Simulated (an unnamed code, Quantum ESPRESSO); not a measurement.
# Mo(110) under a row of overlayers, part 6 of 7

Which overlayers raise and which lower the work function of Mo(110), and does electronegativity predict it?

Quantum ESPRESSO 7.5; plane-wave DFT, PBE, GBRV ultrasoft pseudopotentials; geometry by the unnamed code with PAW datasets.

So far. Step 9 (Projections on atomic orbitals, Au overlayer): The atomic orbitals miss 0.1 % of the occupied states; for empty states the projections can miss much more. Step 10 (Relaxation with the unnamed code, Pd overlayer): The relaxation lowers the energy by 37 meV an atom. Held were the atoms numbered 1, 2 and 3; the forces quoted are those on the free ones.

## Step 11: Ground state, Pd overlayer

Level of this step: plane-wave DFT, PBE, GBRV ultrasoft pseudopotentials (Quantum ESPRESSO 7.5).

File Pd.esm.in:

```
&control
  prefix = 'Pd.esm'
  outdir = './out'
  pseudo_dir = './pseudo'
  calculation = 'scf'
  tprnfor = .true.
/
&system
  ibrav = 0
  nat = 6
  ntyp = 2
  ecutwfc = 40
  ecutrho = 200
  occupations = 'smearing'
  smearing = 'mv'
  degauss = 0.02
  assume_isolated = 'esm'
  esm_bc = 'bc1'
/
&electrons
  conv_thr = 1e-07
  mixing_beta = 0.4
  electron_maxstep = 120
  mixing_mode = 'local-TF'
/
ATOMIC_SPECIES
  Mo  95.9500  mo_pbe_v1.uspp.F.UPF
  Pd  106.4200  pd_pbe_v1.4.uspp.F.UPF
CELL_PARAMETERS angstrom
  2.22738636070000 -1.57500000000000 0.00000000000000
  2.22738636070000 1.57500000000000 0.00000000000000
  0.00000000000000 0.00000000000000 27.90954544300000
ATOMIC_POSITIONS crystal
  Mo  0.000000000000 0.000000000000 -0.198344712198
  Mo  0.500000000000 0.500000000000 -0.118537380198
  Mo  0.000000000000 0.000000000000 -0.038730048098
  Mo  0.500000000000 0.500000000000 0.041642298395
  Mo  0.000000000000 0.000000000000 0.121167143827
  Pd  0.500000000000 0.500000000000 0.198344712198
K_POINTS automatic
  10 10 1 0 0 0
```

The run is started by

```
$ OMP_NUM_THREADS=1 mpirun -n 4 pw.x -nk 4 -in Pd.esm.in > Pd.esm.out
```

Log:

```text
[banner, memory and clock lines left out]
Program PWSCF v.7.5 starts

          URL

     Message from routine setup:
     using ibrav=0 with symmetry is DISCOURAGED, use correct ibrav instead

     G-vector sticks info

     bravais-lattice index     =            0
     lattice parameter (alat)  =       5.1551  a.u.
     unit-cell volume          =    1321.4644 (a.u.)^3
     number of atoms/cell      =            6
     number of atomic types    =            2
     number of electrons       =        86.00
     number of Kohn-Sham states=           52
     kinetic-energy cutoff     =      40.0000  Ry
     charge density cutoff     =     200.0000  Ry
     scf convergence threshold =      1.0E-07
     mixing beta               =       0.4000
     number of iterations used =            8  local-TF  mixing
     Exchange-correlation=  SLA  PW   PBX  PBC
                           (   1   4   3   4   0   0   0)

     Effective Screening Medium Method
     Boundary Conditions: Vacuum-Slab-Vacuum
     total charge in unit cell        =   0.0000
     grid points for fit at edges     =        4

     celldm(1)=   5.155135  celldm(2)=   0.000000  celldm(3)=   0.000000
     celldm(4)=   0.000000  celldm(5)=   0.000000  celldm(6)=   0.000000

     crystal axes: (cart. coord. in units of alat)
               a(1) = (   0.816497  -0.577350   0.000000 )
               a(2) = (   0.816497   0.577350   0.000000 )
               a(3) = (   0.000000   0.000000  10.230847 )

     reciprocal axes: (cart. coord. in units 2 pi/alat)
               b(1) = (  0.612372 -0.866025  0.000000 )
               b(2) = (  0.612372  0.866025 -0.000000 )
               b(3) = ( -0.000000  0.000000  0.097744 )

     PseudoPot. # 1 for Mo read from file:
     ./pseudo/mo_pbe_v1.uspp.F.UPF
     Pseudo is Ultrasoft + core correction, Zval = 14.0
     Generated by new atomic code, or converted to UPF format
     Using radial grid of  889 points,  6 beta functions with:
                l(1) =   0
                l(2) =   0
                l(3) =   1
                l(4) =   1
                l(5) =   2
                l(6) =   2
     Q(r) pseudized with  6 coefficients,  rinner =    1.000   1.000   1.000
                                                       1.000   1.000

     PseudoPot. # 2 for Pd read from file:
     ./pseudo/pd_pbe_v1.4.uspp.F.UPF
     Pseudo is Ultrasoft + core correction, Zval = 16.0
     Generated by new atomic code, or converted to UPF format
     Using radial grid of  887 points,  6 beta functions with:
                l(1) =   0
                l(2) =   0
                l(3) =   1
                l(4) =   1
                l(5) =   2
                l(6) =   2
     Q(r) pseudized with  8 coefficients,  rinner =    1.130   1.130   1.130
                                                       1.130   1.130

     atomic species   valence    mass     pseudopotential
     Mo               14.00    95.95000     Mo( 1.00)
     Pd               16.00   106.42000     Pd( 1.00)

      4 Sym. Ops. (no inversion) found

   Cartesian axes

     site n.     atom                  positions (alat units)
         1        Mo     tau(   1) = (   0.0000000   0.0000000  -2.0292343  )
         2        Mo     tau(   2) = (   0.8164966   0.0000000  -1.2127378  )
         3        Mo     tau(   3) = (   0.0000000   0.0000000  -0.3962412  )
         4        Mo     tau(   4) = (   0.8164966   0.0000000   0.4260360  )
         5        Mo     tau(   5) = (   0.0000000   0.0000000   1.2396425  )
         6        Pd     tau(   6) = (   0.8164966   0.0000000   2.0292343  )

     number of k points=    31  Marzari-Vanderbilt smearing, width (Ry)=  0.0200
                       cart. coord. in units 2pi/alat
        k(    1) = (   0.0000000   0.0000000   0.0000000), wk =   0.0200000
        k(    2) = (   0.0612372   0.0866025   0.0000000), wk =   0.0800000
        k(    3) = (   0.1224745   0.1732051   0.0000000), wk =   0.0800000
        k(    4) = (   0.1837117   0.2598076   0.0000000), wk =   0.0800000
        k(    5) = (   0.2449490   0.3464102   0.0000000), wk =   0.0800000
        k(    6) = (  -0.3061862  -0.4330127   0.0000000), wk =   0.0400000
        k(    7) = (   0.1224745  -0.0000000   0.0000000), wk =   0.0400000
        k(    8) = (   0.1837117   0.0866025   0.0000000), wk =   0.0800000
        k(    9) = (   0.2449490   0.1732051   0.0000000), wk =   0.0800000
        k(   10) = (   0.3061862   0.2598076   0.0000000), wk =   0.0800000
        k(   11) = (  -0.2449490  -0.5196152   0.0000000), wk =   0.0800000
        k(   12) = (  -0.1837117  -0.4330127   0.0000000), wk =   0.0800000
        k(   13) = (  -0.1224745  -0.3464102   0.0000000), wk =   0.0800000
        k(   14) = (  -0.0612372  -0.2598076   0.0000000), wk =   0.0800000
        k(   15) = (   0.0000000  -0.1732051   0.0000000), wk =   0.0400000
        k(   16) = (   0.2449490  -0.0000000   0.0000000), wk =   0.0400000
        k(   17) = (   0.3061862   0.0866025   0.0000000), wk =   0.0800000
        k(   18) = (   0.3674235   0.1732051   0.0000000), wk =   0.0800000
        k(   19) = (  -0.1837117  -0.6062178   0.0000000), wk =   0.0800000
        k(   20) = (  -0.1224745  -0.5196152   0.0000000), wk =   0.0800000
        k(   21) = (  -0.0612372  -0.4330127   0.0000000), wk =   0.0800000
        k(   22) = (   0.0000000  -0.3464102   0.0000000), wk =   0.0400000
        k(   23) = (   0.3674235   0.0000000   0.0000000), wk =   0.0400000
        k(   24) = (   0.4286607   0.0866025   0.0000000), wk =   0.0800000
        k(   25) = (  -0.1224745  -0.6928203   0.0000000), wk =   0.0800000
        k(   26) = (  -0.0612372  -0.6062178   0.0000000), wk =   0.0800000
        k(   27) = (  -0.0000000  -0.5196152   0.0000000), wk =   0.0400000
        k(   28) = (   0.4898979  -0.0000000   0.0000000), wk =   0.0400000
        k(   29) = (  -0.0612372  -0.7794229   0.0000000), wk =   0.0800000
        k(   30) = (   0.0000000  -0.6928203   0.0000000), wk =   0.0400000
        k(   31) = (  -0.6123724   0.0000000   0.0000000), wk =   0.0200000

     Dense  grid:    63255 G-vectors     FFT dimensions: (  24,  24, 240)

     Smooth grid:    45091 G-vectors     FFT dimensions: (  24,  24, 216)

     Initial potential from superposition of free atoms

     starting charge      85.4947, renormalised to      86.0000

     negative rho (up, down):  8.637E-02 0.000E+00
     Starting wfcs are   77 randomized atomic wfcs

     Self-consistent Calculation

     iteration #  1     ecut=    40.00 Ry     beta= 0.40
[...]
-7.6091  -7.2912  -7.2188  -6.7788  -6.7356  -6.4649  -6.1674  -6.0423
    -5.8294  -5.1098  -4.6446  -4.5800  -4.3665  -3.7799  -3.1604  -2.7868
    -2.6970  -2.4106  -2.2233  -1.5944

          k =-0.0612-0.4330 0.0000 (  5674 PWs)   bands (ev):

   -65.9168 -65.7958 -65.7524 -65.7233 -65.5609 -54.6533 -54.6368 -54.5562
   -40.4020 -40.3955 -40.2707 -40.2581 -40.0258 -39.9637 -39.9421 -39.8604
   -39.8302 -39.7590 -39.6724 -39.6132 -39.5335 -39.4689 -39.4111  -8.9353
    -8.8153  -8.6356  -8.4774  -8.3339  -7.9939  -7.8016  -7.7369  -7.6400
    -7.5251  -7.2908  -7.1752  -6.9886  -6.8021  -6.3796  -6.2627  -6.2176
    -5.8691  -5.4484  -5.1760  -4.9203  -4.4298  -3.7065  -3.5758  -3.0732
    -2.8655  -2.4370  -2.3354  -2.2474

          k = 0.0000-0.3464 0.0000 (  5678 PWs)   bands (ev):

   -65.9573 -65.8479 -65.7915 -65.7418 -65.5944 -54.6606 -54.5866 -54.5363
   -40.3447 -40.3234 -40.2152 -40.1474 -39.9453 -39.8386 -39.8011 -39.7726
   -39.7007 -39.6336 -39.6326 -39.5580 -39.4488 -39.4473 -39.3938  -9.1934
    -9.0150  -8.6268  -8.3626  -8.1940  -7.9746  -7.7646  -7.7124  -7.5229
    -7.5104  -7.4560  -7.1498  -7.0977  -6.8843  -6.7437  -6.6948  -6.3921
    -6.0702  -5.8686  -5.4993  -5.2294  -4.7631  -4.3305  -3.9086  -3.4550
    -2.7724  -2.7054  -2.4743  -2.3961

          k = 0.3674 0.0000 0.0000 (  5596 PWs)   bands (ev):

   -65.9181 -65.8274 -65.7403 -65.6582 -65.5348 -54.6496 -54.6327 -54.5826
   -40.3322 -40.2475 -40.2083 -40.1654 -40.1143 -40.0483 -39.9772 -39.9457
   -39.8148 -39.8053 -39.8030 -39.6372 -39.5306 -39.4975 -39.3404  -9.5530
    -9.1777  -9.0623  -8.8223  -8.7351  -8.5666  -8.4299  -8.1968  -7.8335
    -7.6821  -7.3009  -6.9886  -6.5760  -6.5189  -6.1834  -5.9925  -5.7806
    -5.0540  -4.8251  -4.7003  -4.5814  -4.4096  -4.2356  -3.8765  -3.7901
    -3.6142  -3.4814  -2.9719  -2.8217

          k = 0.4287 0.0866 0.0000 (  5650 PWs)   bands (ev):

   -65.8847 -65.7900 -65.7101 -65.6352 -65.5072 -54.6814 -54.6434 -54.5912
   -40.4371 -40.3841 -40.3175 -40.2712 -40.2322 -40.0878 -40.0269 -40.0057
   -39.9334 -39.8579 -39.7855 -39.6860 -39.5524 -39.5034 -39.3542  -9.3841
    -9.2912  -9.2132  -8.9904  -8.8954  -8.8312  -8.4766  -8.3483  -8.0869
    -7.9279  -7.5933  -7.2384  -6.6989  -6.5064  -6.0197  -5.8685  -5.0129
    -4.9149  -4.6680  -4.5262  -4.2483  -4.1861  -4.1066  -3.6110  -3.3807
    -2.5685  -2.2946  -2.1863  -1.8731

          k =-0.1225-0.6928 0.0000 (  5666 PWs)   bands (ev):

   -65.8638 -65.7612 -65.6941 -65.6325 -65.4952 -54.7039 -54.6404 -54.5997
   -40.5174 -40.4686 -40.4167 -40.3697 -40.1991 -40.1315 -40.0534 -40.0356
   -39.9898 -39.8727 -39.8357 -39.6603 -39.5935 -39.4777 -39.4011  -9.3104
    -9.1525  -8.9869  -8.9368  -8.8144  -8.6388  -8.3786  -8.2345  -8.1864
    -7.9690  -7.6593  -7.4472  -6.9578  -6.6194  -6.2282  -6.1113  -5.5074
    -4.7501  -4.6154  -4.4001  -4.0639  -3.8898  -3.6430  -3.4537  -3.0923
    -2.9183  -2.2142  -1.9360  -1.2036

          k =-0.0612-0.6062 0.0000 (  5665 PWs)   bands (ev):

   -65.8634 -65.7500 -65.6979 -65.6543 -65.5034 -54.6841 -54.6416 -54.6127
   -40.4496 -40.4083 -40.3884 -40.3505 -40.1868 -40.1714 -40.1018 -40.0398
   -39.9754 -39.9229 -39.8326 -39.6699 -39.5847 -39.4828 -39.4581  -9.0213
    -8.8361  -8.7346  -8.5449  -8.5013  -8.4487  -8.1691  -8.0641  -7.9409
    -7.7102  -7.4810  -7.2980  -7.1358  -6.7712  -6.6659  -6.3722  -5.9599
    -5.1862  -4.8198  -4.3714  -4.3526  -3.9496  -3.4395  -3.0290  -2.8127
    -2.7536  -2.3270  -2.2159  -1.5871

          k =-0.0000-0.5196 0.0000 (  5660 PWs)   bands (ev):

   -65.8837 -65.7613 -65.7188 -65.6924 -65.5285 -54.6465 -54.6290 -54.6257
   -40.3752 -40.3493 -40.2596 -40.2288 -40.1872 -40.1733 -40.0597 -39.9524
   -39.9313 -39.8779 -39.7961 -39.6520 -39.6116 -39.4935 -39.4695  -8.7189
    -8.4975  -8.4840  -8.3262  -8.2560  -8.1690  -8.0680  -7.8279  -7.6961
    -7.4307  -7.3826  -7.1627  -7.1125  -6.8768  -6.7888  -6.3702  -6.0600
    -5.5070  -5.2245  -4.9738  -4.7433  -4.2418  -3.5688  -3.1441  -2.8840
    -2.7117  -2.4390  -2.3734  -2.1832

          k = 0.4899-0.0000 0.0000 (  5644 PWs)   bands (ev):

   -65.8587 -65.7642 -65.6836 -65.6079 -65.4808 -54.7071 -54.6380 -54.6143
   -40.5609 -40.5023 -40.3654 -40.2361 -40.2165 -40.1722 -40.0987 -40.0857
   -40.0479 -39.9200 -39.7848 -39.7495 -39.6109 -39.5144 -39.3375  -9.7612
    -9.7069  -9.6334  -9.3539  -9.2716  -9.1609  -8.9060  -8.5528  -8.4033
    -7.9988  -7.3962  -7.3710  -6.3012  -6.2419  -5.9675  -5.1120  -4.8268
    -4.6690  -4.2126  -3.9936  -3.6817  -3.2144  -3.1816  -3.1551  -2.2525
    -1.9310  -1.8488  -1.5403  -1.2833

          k =-0.0612-0.7794 0.0000 (  5676 PWs)   bands (ev):

   -65.8436 -65.7460 -65.6707 -65.6006 -65.4698 -54.7221 -54.6355 -54.6235
   -40.6208 -40.5595 -40.4183 -40.2985 -40.2134 -40.1994 -40.1340 -40.1202
   -40.0744 -39.9258 -39.8473 -39.7215 -39.6444 -39.4960 -39.3551  -9.7683
    -9.7508  -9.6201  -9.3591  -9.2918  -9.1856  -8.9053  -8.5234  -8.4503
    -8.1305  -7.6077  -7.3376  -6.7183  -6.1347  -5.9198  -5.2988  -5.1088
    -4.2621  -4.0440  -3.7164  -3.4061  -3.2151  -3.0051  -2.9832  -2.1017
    -1.8993  -1.5209  -1.2099  -1.1145

          k = 0.0000-0.6928 0.0000 (  5686 PWs)   bands (ev):

   -65.8454 -65.7412 -65.6764 -65.6174 -65.4784 -54.7056 -54.6369 -54.6308
   -40.5538 -40.4927 -40.3501 -40.2851 -40.2746 -40.2142 -40.1807 -40.1018
   -40.0737 -39.9308 -39.8913 -39.7151 -39.6175 -39.4787 -39.4082  -9.5207
    -9.3160  -9.1338  -9.0832  -8.9696  -8.7837  -8.4726  -8.3034  -8.2170
    -8.0571  -7.7528  -7.2888  -7.2686  -6.5798  -6.1780  -5.6899  -5.6494
    -4.7936  -4.0895  -3.7393  -3.6710  -3.0135  -2.9328  -2.7388  -2.4203
    -2.2035  -2.0605  -1.8990  -1.8260

          k =-0.6124 0.0000 0.0000 (  5670 PWs)   bands (ev):

   -65.8359 -65.7399 -65.6617 -65.5886 -65.4600 -54.7352 -54.6336 -54.6264
   -40.6789 -40.6137 -40.4612 -40.3151 -40.2189 -40.1789 -40.1776 -40.1445
   -40.0390 -39.9640 -39.7918 -39.7712 -39.6537 -39.5073 -39.3363 -10.0038
    -9.9443  -9.8697  -9.5989  -9.4329  -9.4205  -9.1358  -8.7917  -8.5247
    -8.1211  -7.5073  -7.3439  -6.4191  -6.0332  -5.8063  -4.9339  -4.5913
    -4.0902  -4.0805  -3.9937  -3.3477  -3.1557  -2.8560  -2.4815  -1.5105
    -1.4486  -0.6889  -0.5650  -0.4408

     the Fermi energy is    -4.6559 ev

!    total energy              =    -895.26422104 Ry
     estimated scf accuracy    <       0.00000002 Ry
     smearing contrib. (-TS)   =      -0.00146278 Ry
     internal energy E=F+TS    =    -895.26275826 Ry

     The total energy is F=E-TS. E is the sum of the following terms:
     one-electron contribution =   31067.35043373 Ry
     hartree contribution      =  -15556.89162125 Ry
     xc contribution           =    -127.98097210 Ry
     ewald contribution        =  -16277.74059864 Ry

     convergence has been achieved in 109 iterations

     negative rho (up, down):  8.887E-02 0.000E+00

     Forces acting on atoms (cartesian axes, Ry/au):

     atom    1 type  1   force =     0.00000000    0.00000000    0.01939389
     atom    2 type  1   force =     0.00000000    0.00000000   -0.02341054
     atom    3 type  1   force =     0.00000000    0.00000000    0.00382753
     atom    4 type  1   force =     0.00000000    0.00000000   -0.00055084
     atom    5 type  1   force =     0.00000000    0.00000000    0.00104182
     atom    6 type  2   force =     0.00000000    0.00000000   -0.00064807

     Total force =     0.030670     Total SCF correction =     0.001314

     XML data file, charge density, pseudopotentials, collected wavefunctions

Note: The following floating-point exceptions are signalling: IEEE_DIVIDE_BY_ZERO IEEE_UNDERFLOW_FLAG
Note: The following floating-point exceptions are signalling: IEEE_DIVIDE_BY_ZERO IEEE_UNDERFLOW_FLAG
Note: The following floating-point exceptions are signalling: IEEE_DIVIDE_BY_ZERO IEEE_UNDERFLOW_FLAG
Note: The following floating-point exceptions are signalling: IEEE_DIVIDE_BY_ZERO IEEE_UNDERFLOW_FLAG
```

This step gave:

```
free energy                                                    : -12180.6903 eV
Fermi energy                                                   : -4.656 eV
vacuum line at the lower end of the cell, over the Fermi level : 4.728 eV
vacuum line at the upper end of the cell, over the Fermi level : 4.584 eV
```

The potential energy, planar mean oscillates, so the rows of the table below give means over windows of 2.21 Å about each position, cut where the curve ends. Its maxima inside the range that stand out by 2 % of the span (Å: eV): -4.4: -2.13, -2.2: -2.27, 0.0: -2.14, 2.3: -2.39, 4.5: -1.74. Its minima: -5.6: -34.1, -3.3: -34.5, -1.1: -34.5, 1.2: -34.7, 3.4: -34.7, 5.6: -11.1.

Electrostatic potential energy of an electron; zero at the Fermi level. Table of potential energy, planar mean by z; means over each step:

z (Å), potential energy, planar mean (eV) and a bar from the least value:
```
   -12.84        4.7 ##############################
   -10.63        4.7 ##############################
    -8.42        4.5 ##############################
    -6.21      -12.7 #####
    -4.00      -16.2 
    -1.79      -16.2 
     0.42      -16.0 
     2.63      -16.3 
     4.84       -8.3 ###########
     7.05        1.8 ##########################
     9.26        4.6 ##############################
    11.47        4.6 ##############################
    13.68        4.6 ##############################
```

The covered face stands at 4.58 eV against 4.57 eV when clean.

Inside the slab this potential holds the local part of the pseudopotentials, which can be repulsive at the nuclei; only its value in the vacuum has a meaning of its own.

(Continued in part 7 of 7.)

[Logs are printed without paths, hosts, clocks, repeated set-up lines and the standing remarks that a program may print on its own settings, such as how far it seeks lower states.]

[Hosts, paths, dates, database ids (printed as entryN), source tags and the programs' standing remarks are cut or masked in the printed files.]

[Maps of the electrostatic potential energy from the unnamed code leave out the sawtooth potential of an applied field or a dipole correction, so their vacuum need not be flat; planar profiles and work functions include it.]
